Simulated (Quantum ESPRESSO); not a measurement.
# 1T-HfS2, 1 layer, stepped through biaxial strain, part 3 of 6

What law, if any, do the results for 1T-HfS2, 1 layer follow against biaxial strain?

Quantum ESPRESSO 7.5; plane-wave DFT, PBE, GBRV ultrasoft pseudopotentials.

So far. Step 2 (Relaxing cell and ions of the reference):  The last row is no step: it is a fresh SCF in the final cell with a new plane-wave basis, +0 meV from the row before. Step 3 (Relaxing the ions, -4 %): The relaxation lowers the energy by 19 meV an atom.

### 5. Potential by pp.x, -4 %

plot_num = 11 writes the bare and Hartree potential, from which vacuum levels or, in a crystal, the mean potential are read.

m0.pot.in

```
&inputpp
  prefix = 'm0.scf'
  outdir = './out'
  filplot = 'm0.pot.dat'
  plot_num = 11
/
```

Command:

```
$ OMP_NUM_THREADS=1 mpirun -n 4 pp.x -in m0.pot.in > m0.pot.out
```

Output:

```text
[banner, memory and clock lines left out]
Program POST-PROC v.7.5 starts

          URL

     ./out/m0.scf.save/

     IMPORTANT: XC functional enforced from input :
     Exchange-correlation= PBE
                           (   1   4   3   4   0   0   0)
     Any further DFT definition will be discarded
     Please, verify this is what you really want

     Check: negative core charge=   -0.000014

     negative rho (up, down):  1.086E-01 0.000E+00

     Calling punch_plot, plot_num =  11
     Writing data to file  m0.pot.dat
     Message from routine chdens:
     namelist plot not found or invalid, exiting
```

The job ended after 1.4 s (4 MPI ranks of Intel Xeon Platinum 8375C at 2.90GHz (Ice Lake), shared host; peak memory 0.14 GiB).

Numbers from this step:

- slope of the potential above: 3.38e-5 eV/Å
- upper vacuum line continued to the top atoms, over the valence top: 6.092 eV
- slope of the potential below: -2.22e-5 eV/Å
- lower vacuum line continued to the bottom atoms, over the valence top: 6.092 eV
- vacuum level at the upper face over the valence top of the mesh: 6.092 eV
- vacuum level at the lower face over the valence top of the mesh: 6.092 eV

Electrostatic potential energy of an electron; zero at the highest filled level of the SCF mesh. Potential energy, planar mean against z:

z (Å), potential energy, planar mean (eV) and a bar from the least value:
```
      0.0        6.1 ##############################
      0.5        6.1 ##############################
      1.0        6.1 ##############################
      1.5        6.1 ##############################
      2.0        6.1 ##############################
      2.5        6.1 ##############################
      3.0        6.1 ##############################
      3.5        6.1 ##############################
      4.0        6.1 ##############################
      4.5        6.1 ##############################
      5.0        6.1 ##############################
      5.5        6.0 ##############################
      6.0        5.8 ##############################
      6.5        4.8 ############################
      7.0       -0.2 ##################
      7.5       -9.4 #
      8.0       -7.6 #####
      8.5       -5.6 ########
      9.0       -5.7 ########
      9.5       -6.0 ########
     10.0       -5.7 ########
     10.5      -10.0 
     11.0       -4.7 ##########
     11.5        3.5 #########################
     12.0        5.6 #############################
     12.5        6.0 ##############################
     13.0        6.1 ##############################
     13.5        6.1 ##############################
     14.0        6.1 ##############################
     14.5        6.1 ##############################
     15.0        6.1 ##############################
     15.5        6.1 ##############################
     16.0        6.1 ##############################
     16.5        6.1 ##############################
     17.0        6.1 ##############################
     17.5        6.1 ##############################
     18.0        6.1 ##############################
```

### 6. Bands along a path, -4 %

Bands along a path place the edges.

m0.bands.in

```
&control
  prefix = 'm0.bands'
  outdir = './out'
  pseudo_dir = './pseudo'
  calculation = 'bands'
/
&system
  ibrav = 0
  nat = 3
  ntyp = 2
  ecutwfc = 40
  ecutrho = 200
  occupations = 'smearing'
  smearing = 'fd'
  degauss = 0.002
  nbnd = 18
/
&electrons
  conv_thr = 1e-07
  mixing_beta = 0.4
  electron_maxstep = 120
  mixing_mode = 'plain'
/
ATOMIC_SPECIES
  S   32.0600  s_pbe_v1.4.uspp.F.UPF
  Hf  178.4900  hf_pbe_v1.uspp.F.UPF
CELL_PARAMETERS angstrom
  3.50763040320000 0.00000000000000 0.00000000000000
  -1.75381520160000 3.03769703616000 0.00000000000000
  0.00000000000000 0.00000000000000 18.21215919100000
ATOMIC_POSITIONS crystal
  S   0.666666666700 0.333333333300 0.417186774200
  Hf  0.000000000000 0.000000000000 0.500000000000
  S   0.333333333300 0.666666666700 0.582813225800
K_POINTS crystal_b
4
  0.0000000000 0.0000000000 0.0000000000 12
  0.5000000000 0.0000000000 0.0000000000 12
  0.3333333333 0.3333333333 0.0000000000 12
  0.0000000000 0.0000000000 0.0000000000 1
```

Command:

```
$ cp -r out/m0.scf.save out/m0.bands.save
$ cp out/m0.scf.xml out/m0.bands.xml
$ OMP_NUM_THREADS=1 mpirun -n 4 pw.x -nk 4 -in m0.bands.in > m0.bands.out
```

Output:

```text
[banner, memory and clock lines left out]
Program PWSCF v.7.5 starts

          URL

     Atomic positions and unit cell read from directory:
     ./out/m0.bands.save/

     Message from routine setup:
     using ibrav=0 with symmetry is DISCOURAGED, use correct ibrav instead

     G-vector sticks info

     bravais-lattice index     =            0
     lattice parameter (alat)  =       6.6285  a.u.
     unit-cell volume          =    1309.5326 (a.u.)^3
     number of atoms/cell      =            3
     number of atomic types    =            2
     number of electrons       =        24.00
     number of Kohn-Sham states=           18
     kinetic-energy cutoff     =      40.0000  Ry
     charge density cutoff     =     200.0000  Ry
     Exchange-correlation= SLA  PW   PBE  PBE
                           (   1   4   3   4   0   0   0)

     celldm(1)=   6.628461  celldm(2)=   0.000000  celldm(3)=   0.000000
     celldm(4)=   0.000000  celldm(5)=   0.000000  celldm(6)=   0.000000

     crystal axes: (cart. coord. in units of alat)
               a(1) = (   1.000000   0.000000   0.000000 )
               a(2) = (  -0.500000   0.866025   0.000000 )
               a(3) = (   0.000000   0.000000   5.192155 )

     reciprocal axes: (cart. coord. in units 2 pi/alat)
               b(1) = (  1.000000  0.577350 -0.000000 )
               b(2) = (  0.000000  1.154701  0.000000 )
               b(3) = (  0.000000 -0.000000  0.192598 )

     PseudoPot. # 1 for S  read from file:
     ./pseudo/s_pbe_v1.4.uspp.F.UPF
     Pseudo is Ultrasoft + core correction, Zval =  6.0
     Generated by new atomic code, or converted to UPF format
     Using radial grid of  907 points,  6 beta functions with:
                l(1) =   0
                l(2) =   0
                l(3) =   1
                l(4) =   1
                l(5) =   2
                l(6) =   2
     Q(r) pseudized with  8 coefficients,  rinner =    1.300   1.300   1.300
                                                       1.300   1.300

     PseudoPot. # 2 for Hf read from file:
     ./pseudo/hf_pbe_v1.uspp.F.UPF
     Pseudo is Ultrasoft + core correction, Zval = 12.0
     Generated by new atomic code, or converted to UPF format
     Using radial grid of  921 points,  8 beta functions with:
                l(1) =   0
                l(2) =   0
                l(3) =   0
                l(4) =   1
                l(5) =   1
                l(6) =   2
                l(7) =   2
                l(8) =   3
     Q(r) pseudized with  6 coefficients,  rinner =    1.200   1.200   1.200
                                                       1.200   1.200   1.200
                                                       1.200

     atomic species   valence    mass     pseudopotential
     S                 6.00    32.06000     S ( 1.00)
     Hf               12.00   178.49000     Hf( 1.00)

     12 Sym. Ops., with inversion, found

   Cartesian axes

     site n.     atom                  positions (alat units)
         1        S      tau(   1) = (   0.5000000   0.2886751   2.1660982  )
         2        Hf     tau(   2) = (   0.0000000   0.0000000   2.5960773  )
         3        S      tau(   3) = (  -0.0000000   0.5773503   3.0260563  )

     number of k points=    37  Fermi-Dirac smearing, width (Ry)=  0.0020
                       cart. coord. in units 2pi/alat
        k(    1) = (   0.0000000   0.0000000   0.0000000), wk =   0.0540541
        k(    2) = (   0.0416667   0.0240563   0.0000000), wk =   0.0540541
        k(    3) = (   0.0833333   0.0481125   0.0000000), wk =   0.0540541
        k(    4) = (   0.1250000   0.0721688   0.0000000), wk =   0.0540541
        k(    5) = (   0.1666667   0.0962250   0.0000000), wk =   0.0540541
        k(    6) = (   0.2083333   0.1202813   0.0000000), wk =   0.0540541
        k(    7) = (   0.2500000   0.1443376   0.0000000), wk =   0.0540541
        k(    8) = (   0.2916667   0.1683938   0.0000000), wk =   0.0540541
        k(    9) = (   0.3333333   0.1924501   0.0000000), wk =   0.0540541
        k(   10) = (   0.3750000   0.2165064   0.0000000), wk =   0.0540541
        k(   11) = (   0.4166667   0.2405626   0.0000000), wk =   0.0540541
        k(   12) = (   0.4583333   0.2646189   0.0000000), wk =   0.0540541
        k(   13) = (   0.5000000   0.2886751   0.0000000), wk =   0.0540541
        k(   14) = (   0.4861111   0.3127314   0.0000000), wk =   0.0540541
        k(   15) = (   0.4722222   0.3367877   0.0000000), wk =   0.0540541
        k(   16) = (   0.4583333   0.3608439   0.0000000), wk =   0.0540541
        k(   17) = (   0.4444444   0.3849002   0.0000000), wk =   0.0540541
        k(   18) = (   0.4305556   0.4089564   0.0000000), wk =   0.0540541
        k(   19) = (   0.4166667   0.4330127   0.0000000), wk =   0.0540541
        k(   20) = (   0.4027778   0.4570690   0.0000000), wk =   0.0540541
        k(   21) = (   0.3888889   0.4811252   0.0000000), wk =   0.0540541
        k(   22) = (   0.3750000   0.5051815   0.0000000), wk =   0.0540541
        k(   23) = (   0.3611111   0.5292377   0.0000000), wk =   0.0540541
        k(   24) = (   0.3472222   0.5532940   0.0000000), wk =   0.0540541
        k(   25) = (   0.3333333   0.5773503   0.0000000), wk =   0.0540541
        k(   26) = (   0.3055556   0.5292377   0.0000000), wk =   0.0540541
        k(   27) = (   0.2777778   0.4811252   0.0000000), wk =   0.0540541
        k(   28) = (   0.2500000   0.4330127   0.0000000), wk =   0.0540541
        k(   29) = (   0.2222222   0.3849002   0.0000000), wk =   0.0540541
        k(   30) = (   0.1944444   0.3367877   0.0000000), wk =   0.0540541
        k(   31) = (   0.1666667   0.2886751   0.0000000), wk =   0.0540541
        k(   32) = (   0.1388889   0.2405626   0.0000000), wk =   0.0540541
        k(   33) = (   0.1111111   0.1924501   0.0000000), wk =   0.0540541
        k(   34) = (   0.0833333   0.1443376   0.0000000), wk =   0.0540541
        k(   35) = (   0.0555556   0.0962250   0.0000000), wk =   0.0540541
        k(   36) = (   0.0277778   0.0481125   0.0000000), wk =   0.0540541
        k(   37) = (   0.0000000   0.0000000   0.0000000), wk =   0.0540541

     Dense  grid:    62345 G-vectors     FFT dimensions: (  30,  30, 160)

     Smooth grid:    44893 G-vectors     FFT dimensions: (  27,  27, 144)

     Check: negative core charge=   -0.000014

     The potential is recalculated from file :
     ./out/m0.bands.save/charge-density

     negative rho (up, down):  1.086E-01 0.000E+00
     Starting wfcs are   21 randomized atomic wfcs

     Band Structure Calculation
     Davidson diagonalization with overlap

     ethr =  4.17E-10,  avg # of iterations = 48.6

     End of band structure calculation

[...]
-3.9773  -2.5659  -2.0246  -1.6762   0.5569   0.8465   1.1289   3.5194
     3.6384   4.0511

          k = 0.1250 0.0722 0.0000 (  5639 PWs)   bands (ev):

   -63.3599 -32.0483 -31.9675 -31.9357 -14.4764 -13.2907  -5.8176  -4.5178
    -3.9336  -2.5578  -2.4077  -1.8788   0.4503   1.1086   1.3255   3.4181
     3.7093   4.0427

          k = 0.1667 0.0962 0.0000 (  5623 PWs)   bands (ev):

   -63.3588 -32.0425 -31.9961 -31.9422 -14.3317 -13.2865  -5.6549  -4.7286
    -3.8858  -3.1331  -2.3073  -2.0822   0.2919   1.3922   1.5394   3.3160
     3.9241   4.0614

          k = 0.2083 0.1203 0.0000 (  5597 PWs)   bands (ev):

   -63.3575 -32.0370 -32.0280 -31.9497 -14.1592 -13.2795  -5.4838  -4.8936
    -3.8463  -3.6946  -2.2935  -2.2583   0.1041   1.6714   1.7580   3.3514
     4.1188   4.1872

          k = 0.2500 0.1443 0.0000 (  5604 PWs)   bands (ev):

   -63.3561 -32.0653 -32.0279 -31.9577 -13.9709 -13.2665  -5.3933  -4.9596
    -4.1775  -3.8275  -2.3901  -2.3730  -0.0882   1.9353   1.9798   3.5346
     4.2146   4.4981

          k = 0.2917 0.1684 0.0000 (  5596 PWs)   bands (ev):

   -63.3547 -32.1002 -32.0207 -31.9657 -13.7853 -13.2397  -5.5006  -4.9436
    -4.4374  -3.8359  -2.5309  -2.4716  -0.2610   2.1838   2.2094   3.8457
     4.3367   4.8533

          k = 0.3333 0.1925 0.0000 (  5550 PWs)   bands (ev):

   -63.3534 -32.1325 -32.0138 -31.9730 -13.6302 -13.1844  -5.7667  -4.9914
    -4.3748  -3.8678  -2.7317  -2.5095  -0.4012   2.4193   2.4521   4.2522
     4.4660   5.1594

          k = 0.3750 0.2165 0.0000 (  5560 PWs)   bands (ev):

   -63.3523 -32.1602 -32.0079 -31.9794 -13.5319 -13.0903  -6.0821  -4.9985
    -4.2312  -3.9112  -2.9211  -2.5185  -0.5073   2.6380   2.7086   4.5839
     4.7140   4.9777

          k = 0.4167 0.2406 0.0000 (  5566 PWs)   bands (ev):

   -63.3514 -32.1814 -32.0034 -31.9843 -13.4847 -12.9806  -6.3535  -4.9477
    -4.1592  -3.9524  -3.0392  -2.5142  -0.5824   2.8250   2.9676   4.6768
     4.6920   5.1274

          k = 0.4583 0.2646 0.0000 (  5580 PWs)   bands (ev):

   -63.3509 -32.1947 -32.0006 -31.9874 -13.4654 -12.8963  -6.5325  -4.8745
    -4.1802  -3.9810  -3.0714  -2.5076  -0.6281   2.9551   3.1897   4.5371
     4.7358   4.8043

          k = 0.5000 0.2887 0.0000 (  5606 PWs)   bands (ev):

   -63.3507 -32.1992 -31.9997 -31.9885 -13.4602 -12.8652  -6.5948  -4.8366
    -4.2090  -3.9913  -3.0707  -2.5048  -0.6437   3.0021   3.2862   4.5149
     4.6352   4.7560

          k = 0.4861 0.3127 0.0000 (  5584 PWs)   bands (ev):

   -63.3507 -32.1985 -31.9996 -31.9898 -13.4556 -12.8667  -6.5845  -4.8434
    -4.2045  -3.9921  -3.0691  -2.5616  -0.5957   2.9803   3.2705   4.5324
     4.6515   4.7516

          k = 0.4722 0.3368 0.0000 (  5586 PWs)   bands (ev):

   -63.3506 -32.1965 -31.9993 -31.9938 -13.4418 -12.8714  -6.5538  -4.8633
    -4.1913  -3.9936  -3.0658  -2.7155  -0.4673   2.9231   3.2236   4.5112
     4.6991   4.8142

          k = 0.4583 0.3608 0.0000 (  5578 PWs)   bands (ev):

   -63.3505 -32.1931 -32.0003 -31.9988 -13.4194 -12.8792  -6.5031  -4.8949
    -4.1711  -3.9928  -3.0652  -2.9328  -0.2885   2.8483   3.1456   4.4100
     4.7728   4.9905

          k = 0.4444 0.3849 0.0000 (  5594 PWs)   bands (ev):

   -63.3504 -32.1885 -32.0091 -31.9982 -13.3891 -12.8899  -6.4331  -4.9357
    -4.1473  -3.9868  -3.1825  -3.0726  -0.0833   2.7694   3.0386   4.2851
     4.8629   5.2305

          k = 0.4306 0.4090 0.0000 (  5586 PWs)   bands (ev):

   -63.3502 -32.1826 -32.0198 -31.9974 -13.3520 -12.9034  -6.3448  -4.9822
    -4.1288  -3.9733  -3.4380  -3.0928   0.1348   2.6927   2.9063   4.1696
     4.9549   5.5081

          k = 0.4167 0.4330 0.0000 (  5584 PWs)   bands (ev):

   -63.3501 -32.1757 -32.0322 -31.9966 -13.3095 -12.9196  -6.2393  -5.0309
    -4.1426  -3.9509  -3.6613  -3.1289   0.3592   2.6167   2.7542   4.0835
     5.0312   5.8099

          k = 0.4028 0.4571 0.0000 (  5582 PWs)   bands (ev):

   -63.3499 -32.1676 -32.0458 -31.9958 -13.2633 -12.9382  -6.1182  -5.0779
    -4.2502  -3.9193  -3.7839  -3.1820   0.5874   2.5363   2.5888   4.0408
     5.0733   6.1275

          k = 0.3889 0.4811 0.0000 (  5590 PWs)   bands (ev):

   -63.3497 -32.1587 -32.0601 -31.9949 -13.2155 -12.9589  -5.9833  -5.1202
    -4.4538  -3.8787  -3.7993  -3.2511   0.8184   2.4174   2.4466   4.0492
     5.0660   6.3162

          k = 0.3750 0.5052 0.0000 (  5598 PWs)   bands (ev):

   -63.3496 -32.1489 -32.0748 -31.9942 -13.1682 -12.9814  -5.8372  -5.1554
    -4.6853  -3.8295  -3.7726  -3.3331   1.0508   2.2487   2.3459   4.1099
     5.0016   6.2947

          k = 0.3611 0.5292 0.0000 (  5598 PWs)   bands (ev):

   -63.3495 -32.1383 -32.0892 -31.9936 -13.1239 -13.0052  -5.6835  -5.1820
    -4.9090  -3.7728  -3.7363  -3.4235   1.2793   2.0944   2.2361   4.2178
     4.8832   6.2772

          k = 0.3472 0.5533 0.0000 (  5584 PWs)   bands (ev):

   -63.3494 -32.1271 -32.1028 -31.9932 -13.0853 -13.0299  -5.5321  -5.1992
    -5.1041  -3.7126  -3.7031  -3.5138   1.4808   1.9829   2.1206   4.3648
     4.7242   6.2688

          k = 0.3333 0.5774 0.0000 (  5601 PWs)   bands (ev):

   -63.3494 -32.1155 -32.1155 -31.9931 -13.0550 -13.0550  -5.4415  -5.2074
    -5.2074  -3.6801  -3.6801  -3.5683   1.5692   2.0028   2.0028   4.5417
     4.5417   6.2670

          k = 0.3056 0.5292 0.0000 (  5585 PWs)   bands (ev):

   -63.3495 -32.1355 -32.0912 -31.9937 -13.1047 -13.0297  -5.6266  -5.2015
    -4.9460  -3.8124  -3.6833  -3.4340   1.4255   1.7708   2.4113   4.1706
     4.9457   6.2669

          k = 0.2778 0.4811 0.0000 (  5595 PWs)   bands (ev):

   -63.3499 -32.1467 -32.0665 -31.9959 -13.1508 -13.0647  -5.7538  -5.1825
    -4.6080  -3.9154  -3.7663  -3.2325   1.2540   1.5529   2.8390   3.8856
     5.3281   6.2522

          k = 0.2500 0.4330 0.0000 (  5595 PWs)   bands (ev):

   -63.3507 -32.1472 -32.0424 -31.9997 -13.1906 -13.1666  -5.7342  -5.1715
    -4.3139  -3.9131  -3.9103  -3.0064   1.1058   1.3554   3.0739   3.7591
     5.4566   6.1596

          k = 0.2222 0.3849 0.0000 (  5597 PWs)   bands (ev):

   -63.3518 -32.1364 -32.0205 -32.0043 -13.3297 -13.2227  -5.5748  -5.1711
    -4.2618  -3.9198  -3.7891  -2.7699   0.9664   1.1844   3.1200   3.6516
     5.1438   5.7784

          k = 0.1944 0.3368 0.0000 (  5595 PWs)   bands (ev):

   -63.3532 -32.1152 -32.0145 -31.9963 -13.5383 -13.2470  -5.3214  -5.1593
    -4.4563  -3.7553  -3.5596  -2.5438   0.8443   1.0484   3.0380   3.4991
     4.6591   5.2867

          k = 0.1667 0.2887 0.0000 (  5589 PWs)   bands (ev):

   -63.3547 -32.0854 -32.0218 -31.9785 -13.7710 -13.2643  -5.1582  -5.1093
    -4.5058  -3.6314  -3.2522  -2.3574   0.7623   0.9551   2.7270   3.5140
     4.1722   4.8274

          k = 0.1389 0.2406 0.0000 (  5585 PWs)   bands (ev):

   -63.3564 -32.0502 -32.0302 -31.9626 -14.0066 -13.2760  -5.2988  -5.0037
    -4.2162  -3.5237  -2.8937  -2.2434   0.7284   0.9005   2.3263   3.6252
     3.7605   4.4272

          k = 0.1111 0.1925 0.0000 (  5601 PWs)   bands (ev):

   -63.3580 -32.0383 -32.0135 -31.9496 -14.2259 -13.2839  -5.5298  -4.8369
    -3.9677  -3.2498  -2.5170  -2.2207   0.7290   0.8566   1.9299   3.4976
     3.7499   4.0973

          k = 0.0833 0.1443 0.0000 (  5627 PWs)   bands (ev):

   -63.3594 -32.0457 -31.9792 -31.9395 -14.4130 -13.2892  -5.7433  -4.6152
    -3.9329  -2.7318  -2.3537  -2.0940   0.7394   0.7861   1.5598   3.4420
     3.7588   3.9367

          k = 0.0556 0.0962 0.0000 (  5635 PWs)   bands (ev):

   -63.3605 -32.0515 -31.9513 -31.9323 -14.5557 -13.2926  -5.9093  -4.3604
    -3.9681  -2.5128  -2.1535  -1.7731   0.6890   0.7303   1.2300   3.5715
     3.5827   4.0050

          k = 0.0278 0.0481 0.0000 (  5641 PWs)   bands (ev):

   -63.3612 -32.0552 -31.9330 -31.9281 -14.6449 -13.2946  -6.0136  -4.1251
    -4.0041  -2.7039  -1.6637  -1.5396   0.6063   0.6539   1.0090   3.4278
     3.8014   3.9905

          k = 0.0000 0.0000 0.0000 (  5649 PWs)   bands (ev):

   -63.3614 -32.0565 -31.9266 -31.9266 -14.6752 -13.2952  -6.0492  -4.0181
    -4.0181  -2.7980  -1.4542  -1.4542   0.5745   0.5745   0.9515   3.3737
     3.8397   4.0756

     XML data file, pseudopotentials, collected wavefunctions

                                        0.00s GPU  (     558 calls)
```

Elapsed: 15 s, on 4 MPI ranks; peak memory 0.36 GiB.

Band numbers count within the set of bands kept for display. Electronic bands along the path, in eV, zero at the highest filled level of the SCF mesh; v1 is the highest filled band, c1 the lowest empty one:

```csv
point,v4,v3,v2,v1,c1,c2,c3,c4
Γ,-2.56,-1.34,0.00,0.00,2.03,2.03,2.41,4.83
halfway,-2.72,-2.37,-0.94,-0.92,1.37,3.39,3.43,4.99
M,-2.75,-2.54,-1.62,-1.05,0.81,4.46,4.74,5.97
halfway,-2.69,-2.50,-2.21,-1.67,1.81,4.07,4.21,5.54
K,-3.75,-2.23,-2.23,-2.11,3.02,3.46,3.46,6.00
halfway,-3.05,-2.18,-1.80,-0.90,2.22,2.41,4.18,4.97
Γ,-2.56,-1.34,0.00,0.00,2.03,2.03,2.41,4.83
```

Along this path the valence top lies at Γ and the conduction bottom at M.

(Part 3 of 6 ends here.)

[Logs are printed without paths, hosts, clocks, repeated set-up lines and the standing remarks that a program may print on its own settings, such as how far it seeks lower states.]

[Hosts, paths, dates, database ids (printed as entryN), source tags and the programs' standing remarks are cut or masked in the printed files.]

[Maps of the electrostatic potential energy from the unnamed code leave out the sawtooth potential of an applied field or a dipole correction, so their vacuum need not be flat; planar profiles and work functions include it.]
